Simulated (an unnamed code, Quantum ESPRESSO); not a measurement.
**TmN (Fm-3m): phonons by linear response**

Aim: the phonon dispersion of TmN (Fm-3m), checked by a second program.

Program: Quantum ESPRESSO 7.5. Level of theory: DFT PBEsol, scalar-relativistic, plane waves, PseudoDojo norm-conserving, 4f in core pseudopotentials. Results are calculated unless marked as measured.

Most raw output is cut from this account.

## 1. Set-up

The structure is cubic, space group Fm-3m (No. 225). Conventional cell: a = 4.809 Å, b = 4.809 Å, c = 4.809 Å, α = 90.00°, β = 90.00°, γ = 90.00°. Nearest to Tm lie 6 N at 2.40 Å. Nearest to N lie 6 Tm at 2.40 Å. Farther neighbours and most contacts between anions are not listed.

Structure file:

```
CELL_PARAMETERS angstrom
-2.40450 0.00000 2.40450
0.00000 2.40450 2.40450
-2.40450 2.40450 0.00000
ATOMIC_POSITIONS crystal
Tm 0.00000 0.00000 0.00000
N 0.50000 0.50000 0.50000
```

## 2. A probe with smearing

Before anything dear is run, a loose run with smearing shows whether this is a metal and how far the cell is from rest.

probe.in

```
&control
   calculation = 'scf'
   prefix = 'x'
   outdir = './tmp'
   pseudo_dir = './pseudo'
   tprnfor = .true.
   tstress = .true.
   verbosity = 'high'
/
&system
   ibrav = 2
   celldm(1) = 9.08769293
   nat = 2
   ntyp = 2
   ecutwfc = 72.0
   input_dft = 'pbesol'
   occupations = 'smearing'
   smearing = 'gaussian'
   degauss = 0.01
/
&electrons
   conv_thr = 1.0d-07
   mixing_beta = 0.7
   electron_maxstep = 100
/
ATOMIC_SPECIES
 Tm    168.9342  Tm.upf
 N      14.0070  N.upf
ATOMIC_POSITIONS crystal
 Tm     0.000000000   0.000000000   0.000000000
 N      0.500000000   0.500000000   0.500000000
K_POINTS automatic
 6 6 6 0 0 0
```

Run with:

```bash
> OMP_NUM_THREADS=1 mpirun -n 4 pw.x -nk 4 -in probe.in > probe.out
```

Run time: 2.1 s. Hardware: 4 MPI ranks of AMD EPYC 9R45, shared host.

Numbers from this step:

| Quantity | Value |
| --- | --- |
| volume per atom | 13.90 Å³ |
| pressure | -6.902 GPa |
| gap on the k-mesh | 0.06490 eV |

A gap of 0.065 eV on this mesh is too small to trust, so smearing is kept; the start stands at -6.9 GPa.

## 3. Relaxing the cell and atoms

The harmonic expansion starts where the forces on the atoms vanish, and stress shifts the frequencies, so cell and atoms are relaxed with tight thresholds.

relax.in

```
&control
   calculation = 'vc-relax'
   prefix = 'x'
   outdir = './tmp'
   pseudo_dir = './pseudo'
   tprnfor = .true.
   tstress = .true.
   forc_conv_thr = 2.0d-05
   etot_conv_thr = 1.0d-07
   nstep = 40
/
&system
   ibrav = 2
   celldm(1) = 9.08769293
   nat = 2
   ntyp = 2
   ecutwfc = 72.0
   input_dft = 'pbesol'
   occupations = 'smearing'
   smearing = 'gaussian'
   degauss = 0.002
/
&electrons
   conv_thr = 1.0d-11
   mixing_beta = 0.7
   electron_maxstep = 100
/
&ions
/
&cell
   press_conv_thr = 0.1
/
ATOMIC_SPECIES
 Tm    168.9342  Tm.upf
 N      14.0070  N.upf
ATOMIC_POSITIONS crystal
 Tm     0.000000000   0.000000000   0.000000000
 N      0.500000000   0.500000000   0.500000000
K_POINTS automatic
 10 10 10 0 0 0
```

Run with:

```bash
> OMP_NUM_THREADS=1 mpirun -n 4 pw.x -nk 4 -in relax.in > relax.out
```

Elapsed: 12 s, on 4 MPI ranks; 47 s of CPU time.

Step by step:

| step | energy less that of the first step (eV) | largest force (eV/Å) | pressure (GPa) | volume (Å³) |
| --- | --- | --- | --- | --- |
| 1 | 0.0000 | 0.0000 | -7.00 | 27.80 |
| 2 | -0.0245 | 0.0000 | -0.84 | 26.82 |
| 3 | -0.0248 | 0.0000 | 0.05 | 26.70 |
| 4 | -0.0248 | 0.0000 | 0.00 | 26.70 |
| 5 | -0.0230 | 0.0000 | -0.13 | 26.70 |

| conventional cell, symmetrised | before | after | change |
| --- | --- | --- | --- |
| a (Å) | 4.809 | 4.745 | -1.3 % |
| b (Å) | 4.809 | 4.745 | -1.3 % |
| c (Å) | 4.809 | 4.745 | -1.3 % |
| volume (Å³/atom) | 13.90 | 13.35 | -4.0 % |

The relaxed structure:

```
CELL_PARAMETERS angstrom
-2.37233 0.00000 2.37233
0.00000 2.37233 2.37233
-2.37233 2.37233 0.00000
ATOMIC_POSITIONS crystal
Tm 0.00000 0.00000 0.00000
N 0.50000 0.50000 0.50000
```

The last row of the table of steps is pw.x's closing run on a basis chosen anew for the final cell, so its energy can jump.

This step gave:

* volume per atom: 13.35 Å³
* pressure: -0.126 GPa
* gap on the k-mesh: 0 eV

The volume changes by -4.0 % from the cell with which this run began.

## 4. Self-consistent run for the response

The response is built on this ground state, so it is converged far tighter than an energy would need. Smearing stays on, as the first look found no gap above 0.3 eV.

scf.in

```
&control
   calculation = 'scf'
   prefix = 'x'
   outdir = './tmp'
   pseudo_dir = './pseudo'
   tprnfor = .true.
   tstress = .true.
/
&system
   ibrav = 2
   celldm(1) = 8.966098
   nat = 2
   ntyp = 2
   ecutwfc = 72.0
   input_dft = 'pbesol'
   occupations = 'smearing'
   smearing = 'gaussian'
   degauss = 0.002
/
&electrons
   conv_thr = 1.0d-12
   mixing_beta = 0.7
   electron_maxstep = 100
/
ATOMIC_SPECIES
 Tm    168.9342  Tm.upf
 N      14.0070  N.upf
ATOMIC_POSITIONS crystal
 Tm     0.000000000   0.000000000   0.000000000
 N      0.500000000   0.500000000   0.500000000
K_POINTS automatic
 12 12 12 0 0 0
```

Run with:

```bash
> OMP_NUM_THREADS=1 mpirun -n 4 pw.x -nk 4 -in scf.in > scf.out
```

Elapsed: 5.4 s, on 4 MPI ranks; 21 s of CPU time.

Read from the output:

```
pressure : -0.128 GPa
```

The cell stands at -0.13 GPa, close enough for phonons.

## 5. Linear response on the mesh

Linear response treats each wavevector in the unit cell, with no supercell; the 4×4×4 mesh fixes the range of the force constants to be had.

ph.in

```
phonons
&inputph
   prefix = 'x'
   outdir = './tmp'
   fildyn = 'x.dyn'
   tr2_ph = 1.0d-18
   alpha_mix(1) = 0.4
   nmix_ph = 8
   ldisp = .true.
   nq1 = 4
   nq2 = 4
   nq3 = 4
/
```

Run with:

```bash
> OMP_NUM_THREADS=1 mpirun -n 4 ph.x -nk 4 -in ph.in > ph.out
```

The job ended after 23 min (4 MPI ranks; 1.5 h of CPU time).

This step gave:

```yaml
largest_acoustic_frequency_at_the_zone_centre_before_the_sum_rule: -9.5 cm⁻¹
highest_optical_zone_centre_mode_no_lo_to_term: 168.1 cm⁻¹
lowest_optical_zone_centre_mode: 168.1 cm⁻¹
lowest_mode_on_the_q_mesh_acoustic_ones_at_the_zone_centre_apart: 79.95 cm⁻¹
```

Frequencies (cm⁻¹) at each irreducible wavevector; negative means imaginary. Frequencies by wavevector:

| q (fractions) | star | mode 1 | mode 2 | mode 3 | mode 4 | mode 5 | mode 6 |
| --- | --- | --- | --- | --- | --- | --- | --- |
| 0 0 0 | 1 | -9.5 | -9.5 | -9.5 | 168.1 | 168.1 | 168.1 |
| 0 0 0.25 | 8 | 79.95 | 79.95 | 159.8 | 333.7 | 333.7 | 563.1 |
| 0 0 -0.5 | 4 | 104.9 | 104.9 | 231.4 | 406.8 | 406.8 | 582.2 |
| 0 0.25 0.25 | 6 | 94.7 | 94.7 | 149.9 | 282.6 | 282.6 | 540.3 |
| 0 0.25 -0.5 | 24 | 117.4 | 136.9 | 192.7 | 365 | 417.4 | 514.1 |
| 0 0.25 -0.25 | 12 | 103.9 | 132.8 | 192.4 | 379.9 | 405.7 | 552.7 |
| 0 -0.5 -0.5 | 3 | 91 | 91 | 178.6 | 231.9 | 231.9 | 460.2 |
| 0.25 -0.5 -0.25 | 6 | 155.6 | 158.5 | 158.5 | 416.3 | 416.3 | 463.6 |

The acoustic modes at Γ come out as far as 9.5 cm⁻¹ from zero, where they should vanish, a small numerical error.

## 6. Fourier transform to real space

The dynamical matrices of the mesh are Fourier-transformed to force constants in real space.

q2r.in

```
&input
   fildyn = 'x.dyn'
   zasr = 'simple'
   flfrc = 'x.fc'
/
```

Run with:

```bash
> q2r.x < q2r.in > q2r.out
```

The job ended after 0.6 s (1 thread).

## 7. Dispersion

From the force constants any wavevector is cheap; points of the mesh come back as solved, but for the sum rule and, in polar crystals, the LO-TO term at Γ; the rest is interpolation.

matdyn.in

```
&input
   asr = 'simple'
   flfrc = 'x.fc'
   flfrq = 'x.freq'
   flvec = 'x.modes'
   q_in_band_form = .true.
   q_in_cryst_coord = .true.
/
8
  0.0000000   0.0000000   0.0000000  12  ! GAMMA
 -0.0000000   0.5000000   0.5000000  12  ! X
 -0.0000000   0.6250000   0.3750000   1  ! U
 -0.3750000   0.3750000  -0.0000000  12  ! K
  0.0000000   0.0000000   0.0000000  12  ! GAMMA
 -0.0000000   0.5000000   0.0000000  12  ! L
 -0.2500000   0.5000000   0.2500000  12  ! W
 -0.0000000   0.5000000   0.5000000   1  ! X
```

Run with:

```bash
> matdyn.x -in matdyn.in > matdyn.out
```

Elapsed: 0.58 s, on 1 thread.

This step gave:

```yaml
lowest_frequency_on_the_path: 0 cm⁻¹
mean_frequency: 278.2 cm⁻¹
debye_temperature_second_moment: 593 K
logarithmic_mean_frequency: 232.1 cm⁻¹
```

Matdyn.x, sum rule simple. Phonon branches along the path, in cm⁻¹:

| point | branch 1 | branch 2 | branch 3 | branch 4 | branch 5 | branch 6 |
| --- | --- | --- | --- | --- | --- | --- |
| Γ | 0 | 0 | 0 | 171 | 171 | 171 |
| halfway | 95 | 95 | 150 | 284 | 284 | 541 |
| X | 92 | 92 | 179 | 234 | 234 | 461 |
| halfway | 113 | 134 | 176 | 282 | 327 | 454 |
| U | 124 | 166 | 170 | 366 | 434 | 460 |
| jump to K | 124 | 166 | 170 | 366 | 434 | 460 |
| halfway | 84 | 112 | 170 | 354 | 370 | 562 |
| Γ | 0 | 0 | 0 | 171 | 171 | 171 |
| halfway | 80 | 80 | 160 | 335 | 335 | 564 |
| L | 105 | 105 | 231 | 408 | 408 | 583 |
| halfway | 120 | 134 | 206 | 409 | 414 | 540 |
| W | 156 | 159 | 159 | 418 | 418 | 465 |
| halfway | 133 | 138 | 173 | 333 | 368 | 448 |
| X | 92 | 92 | 179 | 234 | 234 | 461 |

Lowest modes at the softest wavevector of the mesh; phase exp(i q.(R + tau)). Modes at q = (0.000, 0.250, 0.000), with each element's share of the kinetic energy:

| mode | frequency (cm⁻¹) | Tm % | N % |
| --- | --- | --- | --- |
| 1 | 80.0 | 99 | 1 |
| 2 | 80.0 | 99 | 1 |
| 3 | 159.8 | 96 | 4 |
| 4 | 333.7 | 1 | 99 |
| 5 | 333.7 | 1 | 99 |
| 6 | 563.1 | 4 | 96 |

Displacements in mode 2 (80.0 cm⁻¹), the largest set to 1, in the home cell (x, y, z of the real part, then of the imaginary part):
```
Tm1 -1.00  1.00  0.00  0.06 -0.06  0.00
N2  -0.26  0.26  0.00 -0.23  0.23  0.00
```

Displacements in mode 6 (563.1 cm⁻¹), the largest set to 1, in the home cell (x, y, z of the real part, then of the imaginary part):
```
Tm1 -0.04 -0.04 -0.04  0.04  0.04  0.04
N2   1.00  1.00  1.00  0.00  0.00  0.00
```

Force constants by pair (phonopy on the run's constants); pairs near half the supercell's span include their periodic images. Pair force constants, by row:

| atom | neighbour | distance (Å) | third of the trace (eV/Å²) | along the pair's line (eV/Å²) |
| --- | --- | --- | --- | --- |
| Tm1 | itself | 0 | 13.69 | – |
| Tm1 | N | 2.372 | -0.9136 | 0.0154 |
| Tm1 | Tm | 3.355 | -0.6064 | -3.421 |
| Tm1 | N | 4.109 | -0.0798 | 0.3834 |
| Tm1 | Tm | 4.745 | -0.4306 | -1.385 |
| Tm1 | N | 5.305 | 0.1428 | 0.5408 |
| Tm1 | Tm | 5.811 | -0.0155 | -0.177 |
| Tm1 | Tm | 6.71 | -0.1026 | -0.4109 |
| Tm1 | N | 7.117 | 0.0482 | 0.1223 |
| N2 | itself | 0 | 9.359 | – |
| N2 | Tm | 2.372 | -0.9136 | 0.0154 |
| N2 | N | 3.355 | -0.1702 | -1.397 |
| N2 | Tm | 4.109 | -0.0798 | 0.3834 |
| N2 | N | 4.745 | -0.5694 | -1.478 |
| N2 | Tm | 5.305 | 0.1428 | 0.5408 |
| N2 | N | 5.811 | 0.003 | -0.1113 |
| N2 | N | 6.71 | -0.2071 | -0.558 |
| N2 | Tm | 7.117 | 0.0482 | 0.1223 |

Harmonic mean-square displacement, third of the trace. Mean-square displacements:

| T (K) | Tm1 U_eq (Å²) | N2 U_eq (Å²) |
| --- | --- | --- |
| 0 | 7.90e-4 | 0.00307 |
| 100 | 0.00122 | 0.00319 |
| 300 | 0.00306 | 0.00461 |
| 600 | 0.006 | 0.0079 |

Mode patterns, pair constants, displacements and means over the zone were worked out by phonopy from the force constants of q2r.x.

All branches are real along the path.

## 8. Sums over the zone

Sums over the zone need many more wavevectors than were solved, so the interpolation is sampled on a dense mesh.

matdyn.in

```
&input
   asr = 'simple'
   flfrc = 'x.fc'
   dos = .true.
   fldos = 'x.dos'
   nk1 = 16
   nk2 = 16
   nk3 = 16
   deltaE = 1.0
/
```

Run with:

```bash
> matdyn.x -in matdyn.in > matdyn.out
```

Wall time 4.3 s (1 thread).

Numbers from this step:

```yaml
share_of_modes_beyond_3i_cm_minus1_on_the_dense_interpolated_mesh: 0
zero_point_energy_per_atom: 51.89 meV
heat_capacity_at_300_k: 20.95 J/(mol atoms K)
vibrational_entropy_at_300_k: 24.39 J/(mol atoms K)
```

The phonon density of states has structure finer than the step of the table below, so its rows give means over 25 cm⁻¹, whole bins alone (the curve runs from 0 to 600 cm⁻¹). Peaks (cm⁻¹: height): total 116.0: 0.0426, 176.0: 0.0337, 404.0: 0.0298, 416.0: 0.0376, 544.0: 0.0113; N 404.0: 0.0297, 416.0: 0.0375, 544.0: 0.0111; Tm 116.0: 0.0423, 176.0: 0.0331.

Tetrahedra. The phonon density of states by wavenumber; means over each step; values in 1/cm⁻¹/cell:

| wavenumber (cm⁻¹) | total | N | Tm |
| --- | --- | --- | --- |
| 25 | 2.0e-4 | 1.1e-5 | 1.9e-4 |
| 50 | 0.00165 | 5.2e-5 | 0.00160 |
| 75 | 0.00679 | 1.1e-4 | 0.00668 |
| 100 | 0.0249 | 1.8e-4 | 0.0247 |
| 125 | 0.0354 | 1.8e-4 | 0.0352 |
| 150 | 0.0160 | 1.4e-4 | 0.0158 |
| 175 | 0.0182 | 2.9e-4 | 0.0179 |
| 200 | 0.0142 | 3.4e-4 | 0.0138 |
| 225 | 0.00334 | 4.8e-4 | 0.00285 |
| 250 | 0.00127 | 0.00121 | 5.2e-5 |
| 275 | 0.00327 | 0.00318 | 8.0e-5 |
| 300 | 0.00631 | 0.00623 | 7.7e-5 |
| 325 | 0.00781 | 0.00775 | 6.4e-5 |
| 350 | 0.0102 | 0.0101 | 5.5e-5 |
| 375 | 0.0139 | 0.0138 | 5.0e-5 |
| 400 | 0.0238 | 0.0237 | 7.1e-5 |
| 425 | 0.0137 | 0.0137 | 6.5e-5 |
| 450 | 0.00235 | 0.00232 | 3.0e-5 |
| 475 | 0.00498 | 0.00493 | 5.0e-5 |
| 500 | 0.00573 | 0.00567 | 5.5e-5 |
| 525 | 0.00779 | 0.00769 | 9.5e-5 |
| 550 | 0.0107 | 0.0105 | 1.8e-4 |
| 575 | 0.00665 | 0.00654 | 1.1e-4 |

Harmonic thermodynamic functions per atom, summed over the density of states scaled to three modes an atom; melting is ignored. Thermodynamic functions:

| T (K) | F_vib (meV/atom) | S (J/mol-atom/K) | C_V (J/mol-atom/K) |
| --- | --- | --- | --- |
| 0 | 51.89 | 0 | 0 |
| 50 | 51.66 | 1.732 | 4.353 |
| 100 | 49.49 | 6.766 | 10.44 |
| 200 | 37.28 | 16.52 | 17.66 |
| 300 | 15.93 | 24.39 | 20.95 |
| 400 | -12.71 | 30.65 | 22.5 |
| 500 | -47.23 | 35.77 | 23.32 |
| 600 | -86.59 | 40.07 | 23.79 |
| 700 | -130.1 | 43.76 | 24.08 |
| 800 | -177.1 | 46.99 | 24.28 |
| 900 | -227.3 | 49.85 | 24.41 |
| 1000 | -280.4 | 52.43 | 24.51 |

At 300 K the heat capacity has reached 84 % of the Dulong-Petit value.

## 9. Modes with the sum rule

A rigid shift of the crystal must cost nothing, but grids and finite bases break this; the acoustic sum rule is imposed before the matrix is diagonalised again.

dynmat.in

```
&input
   fildyn = 'x.dyn1'
   asr = 'simple'
   fileig = 'dynmat.eig'
/
```

Run with:

```bash
> dynmat.x -in dynmat.in > dynmat.out
```

Wall time 0.57 s (1 thread).

This step gave:

* highest optical zone-centre mode (no LO-TO term): 170.9 cm⁻¹
* lowest optical zone-centre mode: 170.9 cm⁻¹

Unit eigenvectors of the mass-weighted matrix after the sum rule; no LO-TO term. Modes at Γ, with each element's share of the kinetic energy:

| mode | frequency (cm⁻¹) | symmetry | Tm % | N % |
| --- | --- | --- | --- | --- |
| 1 | 0.0 | acoustic | 92 | 8 |
| 2 | 0.0 | acoustic | 92 | 8 |
| 3 | 0.0 | acoustic | 92 | 8 |
| 4 | 170.9 | T1u | 8 | 92 |
| 5 | 170.9 | T1u | 8 | 92 |
| 6 | 170.9 | T1u | 8 | 92 |

Displacements in mode 6 (170.9 cm⁻¹), the largest set to 1:
```
Tm1  0.00  0.00 -0.08
N2   0.00  0.00  1.00
```

The rule also moves an optical mode by 2.8 cm⁻¹.

## 10. Sum rules set otherwise (asr no)

Without the rule the raw error of the acoustic modes shows.

dynmat.in

```
&input
   fildyn = 'x.dyn1'
   asr = 'no'
   fileig = 'dynmat.eig'
/
```

Run with:

```bash
> dynmat.x -in dynmat.in > dynmat.out
```

Wall time 0.57 s (1 thread).

Numbers from this step:

```yaml
highest_optical_zone_centre_mode_no_lo_to_term: 168.1 cm⁻¹
lowest_optical_zone_centre_mode: 168.1 cm⁻¹
```

Zone-centre frequencies as printed; negative means imaginary. Modes:

| mode | frequency (cm⁻¹) |
| --- | --- |
| 1 | -9.5 |
| 2 | -9.5 |
| 3 | -9.5 |
| 4 | 168.1 |
| 5 | 168.1 |
| 6 | 168.1 |

Against the first rule no mode moves by more than 9.6 cm⁻¹.

## 11. Sum rules set otherwise: a sum rule for molecules or wires on a crystal

This rule also removes rotations, which suits wires and not a crystal; it is tried to see the harm.

dynmat.in

```
&input
   fildyn = 'x.dyn1'
   asr = 'one-dim'
   fileig = 'dynmat.eig'
/
```

Run with:

```bash
> dynmat.x -in dynmat.in > dynmat.out
```

The job ended after 0.57 s (1 thread).

The run ended normally, but on settings that are not sound.

The fault: a sum rule for molecules or wires on a crystal; 1 optical mode is projected out to zero frequency, as if it were a rotation.

For a crystal the rule has to be 'simple' or 'crystal'.

Zone-centre frequencies as printed; negative means imaginary. Modes:

| mode | frequency (cm⁻¹) |
| --- | --- |
| 1 | 0 |
| 2 | 0 |
| 3 | 0 |
| 4 | 0 |
| 5 | 170 |
| 6 | 170 |

(Continued in part 2 of 2.)

[Host names and launcher messages were left out of these logs when they were recorded.]

[Logs are printed without paths, hosts, clocks, repeated set-up lines and the standing remarks that a program may print on its own settings, such as how far it seeks lower states.]

[Hosts, paths, dates, database ids (printed as entryN), source tags and the programs' standing remarks are cut or masked in the printed files.]
